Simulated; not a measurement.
# Fe/AlN/Fe: point defects in the barrier, part 9 of 11

The clean Fe/AlN/Fe junction against two with a defect, one in every cell. Both electrodes are Fe bcc(001) sqrt2 x sqrt2; the barrier is AlN rock salt(001) sqrt2 x sqrt2 (non-polar). In the first transport cell, after relaxation, the nearest pair of electrode and barrier is Fe–N at 2.54 Å, at a slant, at the lower face and Fe–N at 2.54 Å, at a slant, at the upper one. The defect repeats every 4.1 Å in its plane, so the defects form a dense ordered sheet. All share a net of side 4.07 Å, which strains the lower electrode by +1.7 % and the barrier by +0.0 %, against typed lattice constants near PBE's. The first steps treat the bulk electrodes alone.

PBE DFT, plane waves, PAW files (the session's first sound run).

So far. Step 8 (Transmission over a wide range of energy, inserted N …): At the Fermi level the transmission is 0.021 (up) and 0.0034 (down), as a zone mean for one spin on this coarse mesh. At the Fermi level the layers of this cell's barrier hold from 0.024 to 0.11 states an eV and atom. In the worse lead the potential repeats within 62 meV, which the program flags as too much for a lead, so G carries that doubt.

### 10. Conductance with antiparallel moments, inserted N vacancy in the middle, gap between the electrodes 10.71 Å

Level of this step: PBE DFT, plane waves, PAW files; ballistic transmission by layer matching between semi-infinite leads.

The antiparallel state for this cell.

The input, input.yaml:

```yaml
crystal:
  lattice:
    - [4.07, 0.0, 0.0]
    - [0.0, 4.07, 0.0]
    - [0.0, 0.0, 58.102972316]
  atoms:
    - { symbol: Fe, position: [0.98840703, 0.01159297, 0.1204757643], spin: 2.4 }
    - { symbol: Fe, position: [0.48840703, 0.51159297, 0.1204757643], spin: 2.4 }
    - { symbol: Fe, position: [0.48840703, 0.01159297, 0.1444411399], spin: 2.4 }
    - { symbol: Fe, position: [0.98840703, 0.51159297, 0.1444411399], spin: 2.4 }
    - { symbol: Fe, position: [0.98840703, 0.01159297, 0.1684065155], spin: 2.4 }
    - { symbol: Fe, position: [0.48840703, 0.51159297, 0.1684065155], spin: 2.4 }
    - { symbol: Fe, position: [0.48840703, 0.01159297, 0.1923718911], spin: 2.4 }
    - { symbol: Fe, position: [0.98840703, 0.51159297, 0.1923718911], spin: 2.4 }
    - { symbol: Fe, position: [0.98840703, 0.01159297, 0.2163372666], spin: 2.4 }
    - { symbol: Fe, position: [0.48840703, 0.51159297, 0.2163372666], spin: 2.4 }
    - { symbol: Fe, position: [0.48840703, 0.01159297, 0.2403026422], spin: 2.4 }
    - { symbol: Fe, position: [0.98840703, 0.51159297, 0.2403026422], spin: 2.4 }
    - { symbol: Fe, position: [0.98840703, 0.01159297, 0.2642680178], spin: 2.4 }
    - { symbol: Fe, position: [0.48840703, 0.51159297, 0.2642680178], spin: 2.4 }
    - { symbol: Fe, position: [0.48840703, 0.01159297, 0.2882333933], spin: 2.4 }
    - { symbol: Fe, position: [0.98840703, 0.51159297, 0.2882333933], spin: 2.4 }
    - { symbol: Fe, position: [0.98840703, 0.01159297, 0.3121987689], spin: 2.4 }
    - { symbol: Fe, position: [0.48840703, 0.51159297, 0.3121987689], spin: 2.4 }
    - { symbol: Fe, position: [0.48840703, 0.01159297, 0.3361641445], spin: 2.4 }
    - { symbol: Fe, position: [0.98840703, 0.51159297, 0.3361641445], spin: 2.4 }
    - { symbol: Fe, position: [0.98840703, 0.01159297, 0.3601295201], spin: 2.4 }
    - { symbol: Fe, position: [0.48840703, 0.51159297, 0.3601295201], spin: 2.4 }
    - { symbol: Fe, position: [0.48840703, 0.01159297, 0.3840948956], spin: 2.4 }
    - { symbol: Fe, position: [0.98840703, 0.51159297, 0.3840948956], spin: 2.4 }
    - { symbol: Fe, position: [0.96815404, 0.96815404, 0.4084112114], spin: 2.4 }
    - { symbol: Fe, position: [0.53184596, 0.53184596, 0.4084112114], spin: 2.4 }
    - { symbol: "N", position: [0.25, 0.25, 0.4473450728] }
    - { symbol: "N", position: [0.75, 0.75, 0.4459930029] }
    - { symbol: Al, position: [0.75, 0.25, 0.4455997198] }
    - { symbol: Al, position: [0.25, 0.75, 0.4455997198] }
    - { symbol: "N", position: [0.75, 0.25, 0.4823039984] }
    - { symbol: "N", position: [0.25, 0.75, 0.4823039984] }
    - { symbol: Al, position: [0.25, 0.25, 0.4809939777] }
    - { symbol: Al, position: [0.75, 0.75, 0.4812866283] }
    - { symbol: "N", position: [0.75, 0.75, 0.5162687873] }
    - { symbol: Al, position: [0.75, 0.25, 0.5168807259] }
    - { symbol: Al, position: [0.25, 0.75, 0.5168807259] }
    - { symbol: "N", position: [0.75, 0.25, 0.5505237846] }
    - { symbol: "N", position: [0.25, 0.75, 0.5505237846] }
    - { symbol: Al, position: [0.25, 0.25, 0.555926838] }
    - { symbol: Al, position: [0.75, 0.75, 0.5527160894] }
    - { symbol: Fe, position: [0.99600082, 0.50399918, 0.5926968439], spin: -2.4 }
    - { symbol: Fe, position: [0.50399918, 0.99600082, 0.5926968439], spin: -2.4 }
    - { symbol: Fe, position: [0.5, 0.5, 0.6159051044], spin: -2.4 }
    - { symbol: Fe, position: [0.0, 0.0, 0.6159051044], spin: -2.4 }
    - { symbol: Fe, position: [0.0, 0.5, 0.6398704799], spin: -2.4 }
    - { symbol: Fe, position: [0.5, 0.0, 0.6398704799], spin: -2.4 }
    - { symbol: Fe, position: [0.5, 0.5, 0.6638358555], spin: -2.4 }
    - { symbol: Fe, position: [0.0, 0.0, 0.6638358555], spin: -2.4 }
    - { symbol: Fe, position: [0.0, 0.5, 0.6878012311], spin: -2.4 }
    - { symbol: Fe, position: [0.5, 0.0, 0.6878012311], spin: -2.4 }
    - { symbol: Fe, position: [0.5, 0.5, 0.7117666067], spin: -2.4 }
    - { symbol: Fe, position: [0.0, 0.0, 0.7117666067], spin: -2.4 }
    - { symbol: Fe, position: [0.0, 0.5, 0.7357319822], spin: -2.4 }
    - { symbol: Fe, position: [0.5, 0.0, 0.7357319822], spin: -2.4 }
    - { symbol: Fe, position: [0.5, 0.5, 0.7596973578], spin: -2.4 }
    - { symbol: Fe, position: [0.0, 0.0, 0.7596973578], spin: -2.4 }
    - { symbol: Fe, position: [0.0, 0.5, 0.7836627334], spin: -2.4 }
    - { symbol: Fe, position: [0.5, 0.0, 0.7836627334], spin: -2.4 }
    - { symbol: Fe, position: [0.5, 0.5, 0.8076281089], spin: -2.4 }
    - { symbol: Fe, position: [0.0, 0.0, 0.8076281089], spin: -2.4 }
    - { symbol: Fe, position: [0.0, 0.5, 0.8315934845], spin: -2.4 }
    - { symbol: Fe, position: [0.5, 0.0, 0.8315934845], spin: -2.4 }
    - { symbol: Fe, position: [0.5, 0.5, 0.8555588601], spin: -2.4 }
    - { symbol: Fe, position: [0.0, 0.0, 0.8555588601], spin: -2.4 }
    - { symbol: Fe, position: [0.0, 0.5, 0.8795242357], spin: -2.4 }
    - { symbol: Fe, position: [0.5, 0.0, 0.8795242357], spin: -2.4 }
magnetization:
  spin_polarized: true
kpoints:
  mp_grid: { grid: [8, 8, 1] }
scf:
  occupations: { method: fermi_dirac, width: 0.1 }
  max_iter: 150
hamiltonian:
  xc: pbe
output:
  transmission:
    kmesh: [16, 16]
    e_range: [-0.26, 0.27]
    de: 0.0375
    leads: [[10, 12], [53, 55]]
```

Launch:

```console
$ dft run input.yaml --threads 8 --pin off --max-ram 40960MiB --backend cuda --events-out ev --progress --plain --runs-dir out --max-vram 78GiB
```

Numbers of over 12 decimals in the logs are rounded to 6 here.

Log:

```text
[...]
Crystal: 67 atoms, lattice volume = 962.470 Å³
Basis set: ecut = 420 eV, 18843 PW (Γ)
Bands: 610, of which v1, the nominal top of the filled ones, is band 446 counted from 1 (445 counted from 0)
Symmetry: 2 space group operations
[...]
k-points: 21 of 64 (time reversal used)
[...]
Starting moments: Σ|m| = 124.8 μB on 52 of 67 sites
Starting magnetic order: compensated ferrimagnet; no operation exchanges its spin sublattices
[...]
SCF iter   1: F=—  HF=-239987.175454 eV  |F-HF|=—  |Δ(HF+E_count)|=         —  Δρ=6.59e-2 (↑6.56e-2 ↓6.59e-2)  dr2=2.39e2  dr2_m=1.33e1  M=0.152 μB ∫|m|=119.164 μB  β_m=0.30  ethr=3.10e-3  ⟨swp⟩=6.8  Hψ=108542  notcnv=0  defer=1819
[...]
SCF iter   6: F=—  HF=-239977.908794 eV  |F-HF|=—  |Δ(HF+E_count)|=   2.51e-1  Δρ=2.31e-3 (↑2.24e-3 ↓2.31e-3)  dr2=9.35e-2  dr2_m=2.92e-2  M=-0.033 μB ∫|m|=126.824 μB  β_m=0.65  ethr=4.86e-5  ⟨swp⟩=2.0  Hψ=42094  notcnv=0  defer=3033
[...]
SCF iter  16: F=—  HF=-239977.907753 eV  |F-HF|=—  |Δ(HF+E_count)|=   5.50e-9  Δρ=1.04e-6 (↑9.31e-7 ↓1.04e-6)  dr2=1.43e-7  dr2_m=2.26e-9  M=-0.024 μB ∫|m|=126.890 μB  β_m=0.63  ethr=3.25e-12  ⟨swp⟩=3.4  Hψ=54249  notcnv=0  defer=3042
SCF iter  17: F=—  HF=-239977.907753 eV  |F-HF|=—  |Δ(HF+E_count)|=   4.74e-9  Δρ=9.68e-7 (↑9.68e-7 ↓9.15e-7)  dr2=1.03e-7  dr2_m=1.44e-9  M=-0.024 μB ∫|m|=126.890 μB  β_m=0.62  ethr=3.25e-12  ⟨swp⟩=2.7  Hψ=46494  notcnv=0  defer=3041
[...]
SCF 1 converged in 18 iterations: F = -239977.907753 eV  dr2 = 3.93e-8
[...]
SCF converged after 18 iterations
[...]
--- Transmission ---
  basis      : 145 plane waves across, 43 finite elements along
  points     : 73, standing for a mesh of 16 x 16
  on the GPU : 73 up, 72 down of these points; the CPU solved the others: they were too small for the GPU, or it had no memory for them, could not solve them or had refused or failed an earlier call
[...]
filled         : 12.6 meV over the level at which it is neutral
    channels       : 4.117188e0 up, 1.820312e0 down
[...]
filled         : 8.4 meV over the level at which it is neutral
    channels       : 1.820312e0 up, 4.148438e0 down
[...]
junction   : crystal 0 to crystal 1, 14.66 to 42.05 Å
    transmission   : 1.416663e-2 up, 5.949083e-3 down
[...]
resistance     : 1.8917e-1 Ω µm² beyond half of each lead's own
```

It took 5 min on 1 × NVIDIA GB200 with 8 threads of Arm Neoverse V2, shared host; peak memory 3 GiB; 33 min of CPU time.

Numbers from this step:

- magnetization: -0.02368 μB
- transmission at the Fermi level, spin up: 0.01417
- transmission at the Fermi level, spin down: 0.005949
- junction conductance: 5.26e12 S/m²
- error estimates by source, in the log's order: 0.5, 24.9, 30.2, 42.1, 3.1 %
- resistance-area product beyond the leads: 0.1892 Ω um²

Each spin. Transmission, zone mean against energy, zero at the Fermi level:

```
energy (eV)  transmission, up  transmission, down
     -0.260            0.0233              0.0181
     -0.223            0.0256              0.0231
     -0.185            0.0282              0.0245
     -0.147            0.0288              0.0343
     -0.110            0.0232              0.0124
     -0.072            0.0169             0.00781
     -0.035            0.0162             0.00675
      0.003            0.0142             0.00595
      0.040            0.0175             0.00488
      0.077            0.0144             0.00497
      0.115            0.0112             0.00481
      0.152            0.0133             0.00433
      0.190             0.011             0.00447
      0.228            0.0104             0.00466
      0.265            0.0119             0.00534
```

Each spin. Table of open channels, zone mean by energy, zero at the Fermi level:

```
energy (eV)  lower lead, up  upper lead, up  lower lead, down  upper lead, down
     -0.260            4.57            2.37              2.38              4.59
     -0.223            4.41            2.21              2.23              4.45
     -0.185            4.51            2.15              2.15              4.41
     -0.147            4.51            2.07              2.07              4.51
     -0.110            4.20            1.85              1.88              4.30
     -0.072            4.24            1.82              1.79              4.32
     -0.035            4.26            1.79              1.79              4.26
      0.003            4.12            1.82              1.82              4.15
      0.040            3.98            1.88              1.85              4.02
      0.077            3.94            2.01              1.98              3.91
      0.115            3.47            1.88              1.88              3.53
      0.152            3.20            1.84              1.83              3.23
      0.190            2.92            1.79              1.79              2.93
      0.228            2.57            1.80              1.74              2.59
      0.265            2.41            1.96              1.91              2.49
```

Transmission over k1 and k2. At 0.0025 eV from the Fermi level, spin up.

log10 of the mean of each cell. Values, 12 rows by 16 columns:
```
-1.7 -1.6 -1.6 -3.6 -3.3 -3.0 -3.1 -3.3 -3.2 -2.9 -2.3 -2.0 -2.1 -2.3 -2.3 -2.3
-1.9 -1.8 -3.7 -4.5 -3.8 -3.5 -3.6 -3.3 -3.0 -2.8 -2.5 -2.7 -2.6 -2.9 -2.9 -2.2
-1.8 -3.3 -3.7 -4.4 -4.8 -4.5 -3.6 -3.2 -3.1 -2.7 -2.4 -3.0 -3.7 -3.2 -2.4 -2.0
-1.6 -3.0 -3.3 -4.0 -4.2 -4.4 -4.0 -3.3 -2.7 -1.8 -3.9 -4.3 -2.8 -2.8 -2.5 -1.9
-2.4 -3.1 -3.5 -3.4 -3.3 -3.8 -3.2 -1.0 -0.8 -0.9 -1.6 -3.0 -2.5 -2.5 -2.8 -2.4
-3.0 -3.3 -3.2 -3.0 -3.1 -3.5 -2.3 -0.5 -0.4 -0.5 -1.7 -3.1 -3.0 -2.9 -3.1 -3.1
-2.6 -2.6 -2.9 -2.6 -2.6 -2.8 -1.4 -0.8 -0.6 -0.8 -3.0 -3.8 -3.2 -3.3 -3.5 -3.2
-1.8 -2.0 -2.6 -2.6 -2.6 -4.0 -4.0 -1.6 -2.4 -3.1 -4.0 -4.2 -3.9 -3.9 -3.4 -3.0
-1.7 -2.0 -2.4 -3.1 -3.6 -3.1 -2.5 -2.7 -3.2 -3.2 -3.7 -5.0 -5.4 -4.2 -3.5 -3.2
-2.0 -2.2 -2.7 -3.2 -2.8 -2.9 -2.4 -2.7 -3.0 -3.2 -3.7 -3.7 -4.0 -4.7 -3.9 -2.1
-1.7 -2.3 -2.5 -2.3 -2.1 -2.1 -2.4 -2.9 -3.2 -3.4 -3.2 -3.1 -3.4 -3.7 -1.8 -1.5
-2.3 -1.8 -1.8 -2.2 -1.8 -1.6 -2.2 -2.8 -3.1 -2.9 -2.3 -1.7 -1.8 -2.3 -1.6 -1.7
```
Columns: k1 (b1) from -0.5 to 0.438; rows upwards: k2 (b2) from -0.5 to 0.438.

Transmission over k1 and k2. At 0.0025 eV from the Fermi level, spin dn.

Ten even steps from '_' (0.000) to '@' (0.105):
```
..____________________________--
________________________________
________________________________
________________....____________
________________....::..________
________________......::________
______________..++::......______
________......++@@++......______
________......::++..____________
__________::......______________
__________..::....______________
______________....______________
________________________________
________________________________
..--____________________________
__..__________________________..
```
Columns: k1 (b1) from -0.5 to 0.438; rows upwards: k2 (b2) from -0.5 to 0.438.

G = 5.3e12 S/m² (1/G = 0.190 Ω µm²), 0.82 times the parallel value, a change inside the error estimates. The largest error estimate is 42 %, from the leads' potential steps. In the worse lead the potential repeats within 62 meV, which the program flags as too much for a lead, so G carries that doubt.

### 11. Relaxation, 32 atoms, inserted Na on Al at the lower face

This step: PBE DFT, plane waves, PAW files.

System of this step: Fe/AlN/Fe with Na on Al at the lower face. The cell holds 32 atoms: 16 Fe, 8 N, 1 Na and 7 Al. Cell: a = 4.070 Å, b = 4.070 Å, c = 34.777 Å, α = 90.0°, β = 90.0°, γ = 90.0°. Vacuum lies along c.

The lattice around the defect needs a relaxation of its own. A short slab in vacuum serves: only the barrier and the layers next to it are taken over, and later cells can add or drop layers in the barrier's middle. The dipole correction removes the field that unlike faces would set up across the vacuum.

The input, input.yaml:

```yaml
crystal:
  lattice:
    - [4.07, 0.0, 0.0]
    - [0.0, 4.07, 0.0]
    - [0.0, 0.0, 34.7772487204]
  atoms:
    - { symbol: Fe, position: [0.5, 0.0, 0.2300354483], spin: 2.4 }
    - { symbol: Fe, position: [0.0, 0.5, 0.2300354483], spin: 2.4 }
    - { symbol: Fe, position: [0.0, 0.0, 0.2702406526], spin: 2.4 }
    - { symbol: Fe, position: [0.5, 0.5, 0.2702406526], spin: 2.4 }
    - { symbol: Fe, position: [0.5, 0.0, 0.3104458569], spin: 2.4 }
    - { symbol: Fe, position: [0.0, 0.5, 0.3104458569], spin: 2.4 }
    - { symbol: Fe, position: [0.0, 0.0, 0.3506510612], spin: 2.4 }
    - { symbol: Fe, position: [0.5, 0.5, 0.3506510612], spin: 2.4 }
    - { symbol: "N", position: [0.25, 0.25, 0.4122270993] }
    - { symbol: "N", position: [0.75, 0.75, 0.4122270993] }
    - { symbol: Na, position: [0.75, 0.25, 0.4122270993], spin: 1.0 }
    - { symbol: Al, position: [0.25, 0.75, 0.4122270993] }
    - { symbol: "N", position: [0.75, 0.25, 0.4707423664] }
    - { symbol: "N", position: [0.25, 0.75, 0.4707423664] }
    - { symbol: Al, position: [0.25, 0.25, 0.4707423664] }
    - { symbol: Al, position: [0.75, 0.75, 0.4707423664] }
    - { symbol: "N", position: [0.25, 0.25, 0.5292576336] }
    - { symbol: "N", position: [0.75, 0.75, 0.5292576336] }
    - { symbol: Al, position: [0.75, 0.25, 0.5292576336] }
    - { symbol: Al, position: [0.25, 0.75, 0.5292576336] }
    - { symbol: "N", position: [0.75, 0.25, 0.5877729007] }
    - { symbol: "N", position: [0.25, 0.75, 0.5877729007] }
    - { symbol: Al, position: [0.25, 0.25, 0.5877729007] }
    - { symbol: Al, position: [0.75, 0.75, 0.5877729007] }
    - { symbol: Fe, position: [0.0, 0.5, 0.6493489388], spin: 2.4 }
    - { symbol: Fe, position: [0.5, 0.0, 0.6493489388], spin: 2.4 }
    - { symbol: Fe, position: [0.5, 0.5, 0.6895541431], spin: 2.4 }
    - { symbol: Fe, position: [0.0, 0.0, 0.6895541431], spin: 2.4 }
    - { symbol: Fe, position: [0.0, 0.5, 0.7297593474], spin: 2.4 }
    - { symbol: Fe, position: [0.5, 0.0, 0.7297593474], spin: 2.4 }
    - { symbol: Fe, position: [0.5, 0.5, 0.7699645517], spin: 2.4 }
    - { symbol: Fe, position: [0.0, 0.0, 0.7699645517], spin: 2.4 }
magnetization:
  spin_polarized: true
kpoints:
  mp_grid: { grid: [6, 6, 1] }
scf:
  occupations: { method: fermi_dirac, width: 0.1 }
  max_iter: 150
hamiltonian:
  xc: pbe
efield:
  axis: 3
  dipole_correction: true
relax:
  f_tol: 0.04
  max_steps: 60
output:
  forces: true
```

Log:

```text
[...]
Crystal: 32 atoms, lattice volume = 576.082 Å³
Basis set: ecut = 420 eV, 11277 PW (Γ), exchange–correlation on 60×60×480 points (8 copies of the dense FFT grid, shifted against one another)
Bands: 220, of which v1, the nominal top of the filled ones, is band 163 counted from 1 (162 counted from 0)
Symmetry: 4 space group operations
k-points: 13 of 36
[...]
Starting moments: Σ|m| = 39.4 μB on 17 of 32 sites
[...]
- { symbol: N, position: [0.750000, 0.750000, 0.531146] }
    - { symbol: Al, position: [0.750000, 0.25, 0.533783] }
    - { symbol: Al, position: [0.25, 0.750000, 0.537249] }
    - { symbol: N, position: [0.750000, 0.25, 0.592610] }
    - { symbol: N, position: [0.25, 0.750000, 0.591689] }
    - { symbol: Al, position: [0.25, 0.25, 0.596563] }
    - { symbol: Al, position: [0.750000, 0.750000, 0.596563] }
[...]
- { symbol: Fe, position: [-0.00582203, 0.494178, 0.741142] }
    - { symbol: Fe, position: [0.505822, 0.00582203, 0.741142] }
    - { symbol: Fe, position: [0.491841, 0.508159, 0.779755] }
    - { symbol: Fe, position: [0.00815937, -0.00815937, 0.779755] }
```

Elapsed: 79 s, on 1 × NVIDIA GB200 with 8 threads; peak memory 1.4 GiB.

Relaxation path:

```
step  energy less that of the first step (eV)  largest force component (eV/Å)
   1                                   0.0000                          3.1970
   2                                  -0.5827                          1.6040
   3                                  -1.1015                          0.9525
   4                                  -1.2220                          0.6508
   5                                  -1.3235                          0.3984
   6                                  -1.3942                          0.8949
   7                                  -1.5199                          0.6511
   8                                  -1.6643                          0.3057
   9                                  -1.7394                          0.3622
  10                                  -1.7798                          0.1695
  11                                  -1.7960                          0.1293
  12                                  -1.7925                          0.2054
  13                                  -1.8001                          0.0445
  14                                  -1.8007                          0.0329
```

Relaxation step 12 was tried and not accepted.

The run keeps the 4 symmetry operations that it works with, so distortions that break them were not tested.

The atoms that moved most (Å):

| atom | dx | dy | dz | length |
| --- | --- | --- | --- | --- |
| N10 | 0.000 | 0.000 | -0.973 | 0.973 |
| N9 | 0.000 | 0.000 | -0.973 | 0.973 |
| Al12 | 0.000 | 0.000 | -0.439 | 0.439 |
| Fe26 | 0.131 | 0.131 | 0.354 | 0.399 |
| Fe25 | -0.131 | -0.131 | 0.354 | 0.399 |
| Fe30 | 0.024 | 0.024 | 0.396 | 0.397 |
| Fe29 | -0.024 | -0.024 | 0.396 | 0.397 |
| Fe28 | 0.049 | -0.049 | 0.358 | 0.364 |

The largest force component on a free atom ends at 0.033 eV/Å. The work functions of the outer faces are 3.87 and 3.87 eV.

(Part 9 of 11 ends here.)

[Logs are printed without paths, hosts, clocks, repeated set-up lines and the standing remarks that a program may print on its own settings, such as how far it seeks lower states.]

[Hosts, paths, dates, database ids (printed as entryN), source tags and the programs' standing remarks are cut or masked in the printed files.]
